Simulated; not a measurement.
# Photoemission of C(111) with NH2 on 25 % of the top atoms and H on the rest, part 2 of 4

What would XPS and angle-resolved spectra of C(111) with NH2 on 25 % of the top atoms and H on the rest look like?

DFT, PBE, plane-wave PAW, scalar-relativistic; PAW set soft_1.

So far: The structure; Relaxation.

## 3. Layer-resolved bands, DOS and potential

The main run: bands along the zone's path, each state's share in the top and middle regions, the DOS and the planar potential. The cell holds 4 small cells, so the bands are unfolded.

input.yaml

```yaml
crystal:
  lattice:
    - [5.044499777, 0.0, 0.0]
    - [2.5222498885, 4.3686649563, 0.0]
    - [0.0, 0.0, 21.6636689229]
  atoms:
    - { symbol: H, position: [0.1159760381, 0.0891292305, 0.6755632773] }
    - { symbol: H, position: [0.7948947313, 0.0891292305, 0.6755632773] }
    - { symbol: "N", position: [0.0109837726, -0.0219675451, 0.6578005088] }
    - { symbol: H, position: [0.5013420123, -0.0026840246, 0.6380537705] }
    - { symbol: H, position: [0.0004231513, 0.504150008, 0.6380806533] }
    - { symbol: H, position: [0.4954268407, 0.504150008, 0.6380806533] }
    - { symbol: C, position: [0.0006112276, -0.0012224553, 0.5895892522] }
    - { symbol: C, position: [0.5001803201, -0.0003606402, 0.5870464613] }
    - { symbol: C, position: [0.0001640748, 0.4993059563, 0.5872105141] }
    - { symbol: C, position: [0.5005299689, 0.4993059563, 0.5872105141] }
    - { symbol: C, position: [0.833470787, 0.3330584261, 0.5649750358] }
    - { symbol: C, position: [0.333393491, 0.3332130181, 0.5645400619] }
    - { symbol: C, position: [0.8339420047, 0.8325173507, 0.5649835511] }
    - { symbol: C, position: [0.3335406446, 0.8325173507, 0.5649835511] }
    - { symbol: C, position: [0.8338167337, 0.3323665326, 0.4933249981] }
    - { symbol: C, position: [0.3334520942, 0.3330958116, 0.4930828511] }
    - { symbol: C, position: [0.8338470336, 0.8337874866, 0.4933287555] }
    - { symbol: C, position: [0.3323654798, 0.8337874866, 0.4933287555] }
    - { symbol: C, position: [0.166580858, 0.1666050259, 0.4694222471] }
    - { symbol: C, position: [0.6668141161, 0.1666050259, 0.4694222471] }
    - { symbol: C, position: [0.1666680492, 0.6666639016, 0.4694554058] }
    - { symbol: C, position: [0.6667004159, 0.6665991682, 0.4696921783] }
    - { symbol: C, position: [0.1666666665, 0.166666667, 0.398125181] }
    - { symbol: C, position: [0.6666666665, 0.166666667, 0.398125181] }
    - { symbol: C, position: [0.1666666665, 0.666666667, 0.398125181] }
    - { symbol: C, position: [0.6666666665, 0.666666667, 0.398125181] }
    - { symbol: C, position: [0.0, 0.0, 0.374359488] }
    - { symbol: C, position: [0.5, 0.0, 0.374359488] }
    - { symbol: C, position: [0.0, 0.5, 0.374359488] }
    - { symbol: C, position: [0.5, 0.5, 0.374359488] }
    - { symbol: H, position: [0.0, 0.0, 0.323121629] }
    - { symbol: H, position: [0.5, 0.0, 0.323121629] }
    - { symbol: H, position: [0.0, 0.5, 0.323121629] }
    - { symbol: H, position: [0.5, 0.5, 0.323121629] }
kpoints:
  mp_grid: { grid: [6, 6, 1] }
scf:
  occupations: { method: fermi_dirac, width: 0.02 }
  n_extra_bands: 24
hamiltonian:
  xc: pbe
  pseudopotentials: { kind: paw, paw: { folder: soft_1 } }
output:
  forces: true
  write_potential: true
  volumetric_format: []
  dos:
    projected:
      site_lists:
        adsorbate: [2, 0, 1, 3, 4, 5]
        layer_1: [6, 7, 8, 9]
        layer_2: [10, 11, 12, 13]
        layer_3: [14, 15, 16, 17]
        middle: [18, 19, 20, 21]
        other_layers: [22, 23, 24, 25, 26, 27, 28, 29, 30, 31, 32, 33]
    de: 0.05
    e_range: [-30, 12]
    method: { smearing: { sigma: 0.12, scheme: gaussian } }
  eigenstates:
    kpoints:
      - [0.33333333, -0.33333333, 0.0]
      - [0.25, -0.375, 0.0]
      - [0.16666667, -0.41666667, 0.0]
      - [0.08333333, -0.45833333, 0.0]
      - [0.0, 0.5, 0.0]
      - [-0.08333333, 0.45833333, 0.0]
      # [... 29 more points ...]
      - [0.25, 0.5, 0.0]
      - [0.29166667, -0.41666667, 0.0]
    e_range: [-8.0, 6.0]
    unfold:
      supercell_matrix: [[2, 0, 0], [0, 2, 0], [0, 0, 1]]
      layers:
        axis: 3
        edges: [0.138481, 0.426083, 0.426183, 0.5738, 0.5739, 0.860201]
efield:
  axis: 3
  dipole_correction: true
```

Command:

```sh
> dft run input.yaml --threads 4 --pin off --max-ram 11264MiB --backend cpu --events-out ev --progress --plain --runs-dir out
```

Numbers of over 12 decimals in the logs are rounded to 6 here.

The program printed:

```text
[...]
Crystal: 34 atoms, lattice volume = 477.418 Å³
Basis set: ecut = 420 eV, 9415 PW (Γ), exchange–correlation on 72×72×300 points (8 copies of the dense FFT grid, shifted against one another)
Bands: 79, of which v1, the nominal top of the filled ones, is band 55 counted from 1 (54 counted from 0)
Symmetry: 2 space group operations
[...]
k-points: 13 of 36 (time reversal used)
[...]
SCF iter   1: F=—  HF=-6561.271079 eV  |F-HF|=—  |Δ(HF+E_count)|=         —  Δρ=9.06e-2  dr2=3.66e1  ethr=3.10e-3  p=-0.000 e·Å  D=-5.49e-7 V/Å  ΔV_dip=0.00 eV  dr2_dipole=2.24e-3  V_vac-E_F(+/−)=7.08/7.08 eV  ⟨swp⟩=9.2  Hψ=6479  notcnv=0  defer=110
[...]
SCF iter  10: F=-6548.697063 eV  HF=-6548.697063 eV  |F-HF|=3.53e-9  |Δ(HF+E_count)|=   2.04e-7  Δρ=2.58e-6  dr2=2.50e-8  ethr=9.09e-11  p=-0.008 e·Å  D=-3.01e-3 V/Å  ΔV_dip=0.07 eV  dr2_dipole=4.49e-10  V_vac-E_F(+/−)=2.39/2.33 eV  ⟨swp⟩=39.7  Hψ=15085  notcnv=0
SCF 1 converged in 10 iterations: F = -6548.697063 eV  dr2 = 2.50e-8
[...]
NSCF: frozen V_eff on 37 k-points
efield: sawtooth ramp at fractional position 0.9493 (kept from the solve that this one continues, or follows in the run), width 0.1000; the density the first Hamiltonian is built on has a dipole p = -0.008 e·Å; the dipole correction subtracts the counter field D = -3.01e-3 V/Å, which shifts the + side's vacuum level by +0.07 eV against the − side's; the planar-averaged density in the ramp window peaks in size at 7.6e-6 e/Å³
[...]
SCF converged after 10 iterations
Free energy (F): -6548.697063 eV
[...]
Internal energy: -6548.697063 eV  (E = F + TS)
E sigma→0 (E₀):  -6548.697063 eV
Fermi energy:    2.859942 eV
Dipole field:    D = -0.002987 V/Å  (p = -0.007881 e·Å, saw-weighted, corrected)
Work function:   Φ+ = 2.3948 eV   Φ− = 2.3299 eV
[...]
--- Forces (eV/Å), atoms counted from 1 ---
  atom   1  H     -0.00428717     0.00105545    -0.00676635
  atom   2  H      0.00428717     0.00105545    -0.00676635
  atom   3  N      0.00000000     0.00908553    -0.00159708
  atom   4  H      0.00000000    -0.00371446     0.00071030
  atom   5  H     -0.00002838     0.00072332    -0.00004387
  atom   6  H      0.00002838     0.00072332    -0.00004387
  atom   7  C      0.00000000    -0.00187777     0.02036057
  atom   8  C      0.00000000     0.00212089     0.00120262
  atom   9  C      0.00644959    -0.00091237     0.00413512
  atom  10  C     -0.00644959    -0.00091237     0.00413512
  atom  11  C      0.00000000    -0.00539282    -0.00581659
  atom  12  C      0.00000000    -0.00317744     0.00011189
  atom  13  C     -0.00018489     0.00157323    -0.01003968
  atom  14  C      0.00018489     0.00157323    -0.01003968
  atom  15  C      0.00000000     0.00447548     0.00059659
  atom  16  C      0.00000000     0.00140522     0.00290518
  atom  17  C     -0.00774116    -0.00192353    -0.00202636
  atom  18  C      0.00774116    -0.00192353    -0.00202636
  atom  19  C      0.00011360    -0.00078600     0.00722238
  atom  20  C     -0.00011360    -0.00078600     0.00722238
  atom  21  C      0.00000000    -0.00247493    -0.00135784
  atom  22  C      0.00000000     0.00546447    -0.00238679
  atom  23  C     -0.01629991    -0.01499260    -0.91714294
  atom  24  C      0.01629991    -0.01499260    -0.91714294
  atom  25  C      0.00000000     0.01715401    -0.90657116
  atom  26  C      0.00000000     0.00664226    -0.80951016
  atom  27  C      0.00000000     0.00086297     0.75519587
  atom  28  C      0.00000000     0.00083489     0.78004845
  atom  29  C     -0.00026516    -0.00034169     0.78691888
  atom  30  C      0.00026516    -0.00034169     0.78691888
  atom  31  H      0.00000000    -0.00093460     0.10883961
  atom  32  H      0.00000000    -0.00131519     0.11027411
  atom  33  H     -0.00129712     0.00103224     0.11122045
  atom  34  H      0.00129712     0.00103224     0.11122045
  max |Σ_I F_I| component: 3.92e-5 eV/Å
--- Band table (eV; the first three rows and the last of 13) ---
  k-point 0: bands = [... 51 lower, 0.4199, 0.5252, 1.4789, 1.5129, 4.2036, 4.4068, 5.5579, 6.2107, ... 20 higher]
  k-point 1: bands = [... 51 lower, 0.0748, 0.1105, 0.8225, 1.2199, 4.3880, 4.5665, 5.7441, 6.3966, ... 20 higher]
  k-point 2: bands = [... 51 lower, -0.6243, -0.3238, 0.1468, 0.5661, 4.8850, 5.0378, 6.2684, 6.5341, ... 20 higher]
  k-point 12: bands = [... 51 lower, -0.7912, -0.5765, -0.2156, 0.2578, 5.5023, 5.5313, 6.3418, 6.4396, ... 20 higher]
```

Elapsed: 53 s, on 4 threads of Intel Xeon Platinum 8375C at 2.90GHz (Ice Lake), shared host; peak memory 1.9 GiB.

Reading the cycles: dr2 is the Hartree energy of the density residual (eV), the measure of convergence; HF is the Harris–Foulkes estimate of the energy, which meets the free energy F at convergence.

Numbers from this step:

```yaml
zero_of_energy: valence-band maximum
share_of_occupied_states_in_no_projected_shell: 0.0039 of the occupied states in the window
```

A(k,E), total over k along the path and E. Zero: valence-band maximum.

Ten even steps from '0' (0.01 eV⁻¹) to '9' (3.77 eV⁻¹), each cell a mean:
```
234412556469997433554444322332
000131232344444435424433432100
000014123211111244333345310000
000001412333333331252100000000
000000141233333312400000000000
000000015201110154000000000000
000000000465346610000000000000
000000000002331000000000000000
000000000000000000000000000000
000000000000000000000000000000
000000000000000000000000000000
000000000014762000000000000000
000000000243124310000000000000
000000123457996442100000000000
000001223575656645410000000000
000012125646356442354100000000
000220054350001552313565410000
002100523410001135132112343200
232237564400000244632333213342
964344345333333334246432331248
222243232000000021211355445333
222333420000000003123332455632
```
Columns: k along the path (Å⁻¹) from 0 to 3.93; rows upwards: E (eV) from -6.35 to 7.05.

A(k,E), top over k along the path and E. Zero: valence-band maximum.

Values in eV⁻¹, 12 rows by 16 columns, each cell a mean:
```
0.22 0.34 0.34 0.32 0.44 0.54 0.67 0.63 0.39 0.44 0.42 0.53 0.40 0.31 0.28 0.20
0.14 0.06 0.21 0.35 0.32 0.28 0.19 0.23 0.39 0.32 0.49 0.27 0.23 0.15 0.14 0.17
0.11 0.12 0.14 0.36 0.37 0.16 0.30 0.25 0.14 0.56 0.17 0.03 0.03 0.02 0.03 0.09
0.01 0.02 0.02 0.01 0.29 0.61 0.54 0.59 0.58 0.06 0.05 0.05 0.04 0.05 0.05 0.01
0.00 0.00 0.00 0.01 0.01 0.04 0.13 0.08 0.02 0.01 0.01 0.01 0.01 0.01 0.00 0.00
0.00 0.00 0.00 0.00 0.01 0.01 0.02 0.02 0.01 0.01 0.00 0.00 0.00 0.00 0.00 0.00
0.01 0.01 0.01 0.01 0.02 0.15 0.28 0.25 0.09 0.01 0.01 0.01 0.01 0.01 0.01 0.01
0.13 0.13 0.12 0.17 0.26 0.49 0.62 0.60 0.38 0.26 0.14 0.10 0.10 0.10 0.14 0.14
0.08 0.07 0.15 0.13 0.34 0.44 0.29 0.34 0.42 0.29 0.28 0.26 0.19 0.11 0.07 0.08
0.06 0.13 0.09 0.30 0.36 0.17 0.05 0.07 0.28 0.26 0.26 0.24 0.21 0.24 0.16 0.06
0.40 0.33 0.38 0.43 0.44 0.23 0.21 0.21 0.30 0.41 0.35 0.35 0.37 0.28 0.20 0.38
0.33 0.25 0.34 0.33 0.13 0.07 0.06 0.06 0.08 0.21 0.21 0.29 0.31 0.42 0.53 0.38
```
Columns: k along the path (Å⁻¹) from 0 to 3.93; rows upwards: E (eV) from -6.35 to 7.05.

A(k,E), middle over k along the path and E. Zero: valence-band maximum.

Ten even steps from '_' (0.00 eV⁻¹) to '@' (1.71 eV⁻¹), each cell a mean:
```
..::::..____::--++==**@@@@@@**::......::::::::::::....::::..
__________________..........::::::::....::----::==--..______
________________________________..::--::..--++**==__________
______________________________________..::..________________
____________________________________________________________
____________________________________________________________
____________________________________________________________
____________________________________________________________
____________________________________________________________
____________________________________________________________
____________________________________________________________
____________________..++####::______________________________
__________________::++--..::++==..__________________________
______________::--==++++##**++====::________________________
____________::::--++**++%%**++++==++==..____________________
________..--..::++++==@@++##%%==--::--**==..________________
______::::____++==::##..____::**++......==******==::________
____::..____++::--==..______..::==##..::......::--++==::____
..--::::::**++++==++__________----==%%--..::::::....----==..
@@**==--==------++--::::::::::::--::::++##==::..::....::==@@
..::::::--::..----______________--__::....==****==------==::
....::::::::----__________________==..::::::--::==++++==::..
```
Columns: k along the path (Å⁻¹) from 0 to 3.93; rows upwards: E (eV) from -6.35 to 7.05.

A(k,E), bottom over k along the path and E. Zero: valence-band maximum.

Values in eV⁻¹, 12 rows by 16 columns, each cell a mean:
```
0.35 0.54 0.36 0.27 0.44 0.49 0.66 0.60 0.36 0.41 0.46 0.81 0.56 0.40 0.40 0.35
0.01 0.02 0.40 0.37 0.19 0.20 0.17 0.19 0.28 0.26 0.65 0.34 0.33 0.14 0.03 0.01
0.00 0.01 0.01 0.45 0.49 0.14 0.22 0.19 0.15 0.68 0.24 0.02 0.01 0.01 0.00 0.00
0.00 0.00 0.00 0.01 0.31 0.70 0.66 0.68 0.69 0.07 0.01 0.01 0.00 0.00 0.00 0.00
0.00 0.00 0.00 0.01 0.01 0.03 0.07 0.05 0.02 0.01 0.01 0.00 0.00 0.00 0.00 0.00
0.00 0.00 0.00 0.01 0.01 0.02 0.04 0.03 0.01 0.01 0.00 0.00 0.00 0.00 0.00 0.00
0.00 0.00 0.00 0.01 0.03 0.29 0.60 0.53 0.17 0.01 0.01 0.01 0.00 0.00 0.00 0.00
0.00 0.01 0.02 0.12 0.37 0.85 1.04 1.01 0.63 0.32 0.05 0.02 0.01 0.01 0.01 0.00
0.01 0.02 0.21 0.19 0.55 0.61 0.29 0.40 0.64 0.49 0.50 0.38 0.23 0.06 0.01 0.01
0.06 0.24 0.13 0.53 0.57 0.22 0.03 0.06 0.42 0.40 0.42 0.44 0.42 0.49 0.26 0.05
0.84 0.49 0.60 0.63 0.62 0.30 0.28 0.29 0.39 0.59 0.46 0.51 0.57 0.44 0.40 0.81
0.27 0.37 0.48 0.47 0.14 0.03 0.03 0.03 0.05 0.30 0.25 0.34 0.41 0.64 0.75 0.32
```
Columns: k along the path (Å⁻¹) from 0 to 3.93; rows upwards: E (eV) from -6.35 to 7.05.

Peaks of A(k,E) at the labelled points: for each region the eleven nearest the zero at most, each over 6 % of that point's highest, less those above the energy where the solved bands run out; weight and spread sum the levels within three half widths or 0.3 eV, so near peaks share levels. Peaks of the spectral function, the first 40 of 114 rows:

```csv
point,weight on,E (eV),A (1/eV),weight near the peak,rms spread of levels (eV)
K,total,-6.03,1.177,0.355,0.12
K,total,-5.71,2.492,0.619,0.036
K,total,-4.87,7.176,2.72,0.085
K,total,-4.41,1.463,0.35,0.073
K,total,-2.15,0.453,0.13,0.089
K,total,-1.37,0.633,0.158,0
K,total,4.31,0.441,0.107,0
K,total,5.37,0.763,0.187,0
K,total,6.49,0.516,0.155,0.111
K,total,6.95,1.455,1.118,0.119
K,top,-6.03,0.532,0.186,0.134
K,top,-5.71,1.058,0.276,0.04
K,top,-4.85,0.995,0.352,0.088
K,top,-4.41,0.546,0.159,0.078
K,top,-3.89,0.1,0.028,0.078
K,top,-2.15,0.389,0.115,0.09
K,top,-1.93,0.141,0.115,0.09
K,top,-1.37,0.575,0.145,0
K,top,4.31,0.378,0.092,0
K,top,4.89,0.288,0.068,0.012
K,top,5.37,0.61,0.151,0
K,middle,-6.03,0.377,0.105,0.107
K,middle,-5.71,0.657,0.156,0.037
K,middle,-4.87,3.495,1.304,0.082
K,middle,-4.41,0.51,0.112,0.075
K,middle,6.95,0.388,0.281,0.118
K,bottom,-6.03,0.267,0.064,0.096
K,bottom,-5.71,0.775,0.187,0.028
K,bottom,-4.85,2.724,1.063,0.086
K,bottom,-4.41,0.405,0.079,0.056
Γ,total,-4.95,3.606,0.909,0.018
Γ,total,-2.03,5.371,2.298,0.111
Γ,total,-1.85,3.59,2.298,0.111
Γ,total,-1.41,4.073,0.881,0
Γ,total,-1.07,5.725,1.9,0.053
Γ,total,-0.01,7.61,1.981,0.017
Γ,total,2.69,3.849,1.818,0.101
Γ,total,2.89,4.419,1.818,0.101
Γ,total,4.05,3.939,0.963,0
Γ,total,4.71,3.715,0.918,0
```

The DOS has structure finer than the step of the table below, so its rows give means over 1 eV, whole bins alone (the curve runs from -22.3 to 7.87 eV). Peaks (eV: height): total -10.9: 11.7, -10.0: 10.3, -6.0: 14.6, -4.8: 16.7; C 2p -6.0: 12.2, -4.8: 14.0, -3.5: 8.60, -2.9: 9.36; C 2s -15.4: 3.73, -14.6: 5.19, -13.5: 3.25, -10.9: 3.38; H 1s -4.9: 1.63, -4.4: 1.77, 4.9: 1.91, 5.8: 1.56; N 2p -8.6: 0.938, -8.1: 0.881, -1.7: 1.49, -1.3: 1.57.

The DOS by E, zero at the valence-band maximum; means over each step; values in states/eV/cell:

```
E (eV)    total     C 2p    C 2s     H 1s     N 2p     N 2s
   -21   0.0873  0.00869  0.0729  0.00357   3.4e-4  0.00119
   -20     1.10    0.212   0.814   0.0384  0.00464   0.0219
   -19     2.69    0.683    1.47    0.186   0.0282    0.292
   -18     2.86    0.866    1.38    0.205   0.0205    0.368
   -17     2.98     1.09    1.58    0.134  0.00901    0.153
   -16     4.21     1.53    2.36    0.172   0.0125    0.110
   -15     4.51     1.68    2.53    0.173   0.0211   0.0816
   -14     3.62     1.41    1.97    0.152   0.0278   0.0463
   -13     3.24     1.40    1.59    0.175   0.0331   0.0190
   -12     4.01     2.39    1.35    0.192   0.0373  0.00867
   -11     5.99     3.79    1.70    0.328   0.0976   0.0213
   -10     4.61     2.81    1.39    0.261    0.105  0.00996
    -9     4.04     2.55   0.818    0.356    0.279  0.00301
    -8     8.83     6.04    1.13    0.897    0.692  0.00810
    -7     7.46     5.48   0.686    0.694    0.556  0.00644
    -6     10.1     8.37   0.614    0.697    0.346   0.0129
    -5     11.3     9.29   0.596     1.11    0.259   0.0141
    -4     9.72     8.48   0.326    0.732    0.146  0.00974
    -3     8.55     7.74   0.178    0.388    0.204   0.0211
    -2     6.45     4.98   0.115    0.379    0.867   0.0758
    -1     3.20     2.45  0.0597    0.131    0.497   0.0397
     0    0.445    0.438  4.0e-4   6.3e-4  0.00382   4.6e-4
     1        0        0       0        0        0        0
     2  0.00235   2.0e-4  7.4e-5   7.1e-4   2.6e-5   2.0e-4
     3     1.78    0.178  0.0708    0.452   0.0215   0.0813
     4     2.76    0.284   0.151    0.664   0.0539   0.0640
     5     5.17    0.757   0.509    0.825   0.0601   0.0460
     6     9.76     2.74    1.52     1.06    0.115   0.0813
     7     12.6     4.65    1.53    0.975    0.183   0.0573
```

This run's widths, added to any smearing of the DOS itself: Gaussian 0.1 eV, Lorentzian 0.1 eV. The intensity by binding energy, zero at the valence-band maximum; values in % of the maximum within 13 eV:

| binding energy (eV) | 21.2 eV | 60 eV | 1486.7 eV | 2150 eV | 9251.7 eV |
| --- | --- | --- | --- | --- | --- |
| -1 | 0.425 | 0.445 | 0.189 | 0.174 | 0.152 |
| 0 | 3.45 | 2.30 | 0.620 | 0.510 | 0.345 |
| 1 | 18.0 | 20.7 | 5.00 | 4.29 | 3.17 |
| 2 | 53.4 | 72.7 | 18.2 | 15.9 | 12.1 |
| 3 | 57.2 | 38.1 | 12.6 | 10.9 | 8.49 |
| 4 | 62.7 | 37.9 | 16.5 | 14.9 | 12.6 |
| 5 | 86.7 | 61.2 | 34.2 | 32.3 | 29.5 |
| 6 | 88.7 | 66.1 | 36.8 | 34.9 | 32.4 |
| 7 | 61.0 | 61.9 | 31.7 | 30.4 | 28.5 |
| 8 | 70.3 | 75.6 | 46.9 | 45.5 | 43.6 |
| 9 | 27.7 | 25.6 | 40.5 | 40.4 | 40.5 |
| 10 | 38.4 | 33.3 | 78.5 | 78.7 | 79.5 |
| 11 | 43.2 | 36.3 | 91.8 | 91.8 | 91.8 |
| 12 | - | 12.7 | 32.5 | 32.4 | 32.5 |
| 13 | - | 13.1 | 47.3 | 47.6 | 47.8 |
| 14 | - | 11.0 | 46.1 | 46.4 | 46.7 |
| 15 | - | 13.7 | 61.8 | 62.1 | 62.4 |
| 16 | - | 23.4 | 110 | 110 | 110 |
| 17 | - | 17.2 | 74.3 | 74.4 | 74.1 |
| 18 | - | 22.3 | 72.0 | 70.8 | 67.1 |
| 19 | - | 23.2 | 76.4 | 74.9 | 70.7 |
| 20 | - | 8.34 | 44.9 | 45.0 | 44.5 |
| 21 | - | 0.418 | 1.77 | 1.76 | 1.73 |
| 22 | - | 0.177 | 0.595 | 0.590 | 0.573 |

(Part 2 of 4 ends here.)

[Logs are printed without paths, hosts, clocks, repeated set-up lines and the standing remarks that a program may print on its own settings, such as how far it seeks lower states.]

[Hosts, paths, dates, database ids (printed as entryN), source tags and the programs' standing remarks are cut or masked in the printed files.]

[Maps of the electrostatic potential energy from the program leave out the sawtooth potential of an applied field or a dipole correction, so their vacuum need not be flat; work functions include it.]
